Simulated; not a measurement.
Entries from a set of simulations; values are calculated unless marked as measured.

```xyz
2
Lattice="0.000 2.823 2.823 2.823 0.000 2.823 2.823 2.823 0.000" Properties=species:S:1:pos:R:3 pbc="T T T" subject="GaSb (model cell, started as rocksalt type): phonons and vibrational spectra" method="DFT LDA, scalar-relativistic, plane waves, PAW; PAW set soft_1" program="unnamed code" settings_of_one_run="cutoff 420 eV, 12×12×12 k-mesh, 4×4×4 q-mesh, Methfessel-Paxton occupations, smearing width 0.2 eV, PAW set soft 1" cost="2 runs, 3.5 min in all on 4 threads of Intel Xeon Platinum 8375C at 2.90GHz (Ice Lake), shared host (the runs of this entry)" notes="The structure was built from a prototype and need not be the compound’s stable phase. The program’s warnings: vibrations at or below zero. With no gap, or one that is small against the smearing, the frequencies hang on the k mesh and the smearing, most of all near Kohn anomalies. Spin-orbit coupling is left out, which can matter for the heavy elements here. The PAW files were made for PBE and serve the other functionals too. The starting cell was built on a prototype and not taken from a measurement, so the phase need not exist. These are harmonic frequencies at zero temperature: anharmonic shifts, linewidths and thermal expansion are left out." space_group_within_0p01_a="Fm-3m" volume_per_atom="22.5 Å³" electronic_character="no gap on this mesh" highest_optical_mode_at_the_zone_centre_no_lo_to_term="121 cm⁻¹" lowest_optical_zone_centre_mode="121 cm⁻¹" lowest_mode_on_the_q_mesh_acoustic_modes_at_gamma_apart="13.8 cm⁻¹" highest_frequency_on_the_path_or_at_a_solved_wavevector="152 cm⁻¹" imaginary_modes_on_the_4x4x4_q_mesh="none"
Ga    0.000    0.000    0.000
Sb    2.823    2.823    2.823
```

[Logs are printed without paths, hosts, clocks, repeated set-up lines and the standing remarks that a program may print on its own settings, such as how far it seeks lower states.]

[Hosts, paths, dates, database ids (printed as entryN), source tags and the programs' standing remarks are cut or masked in the printed files.]
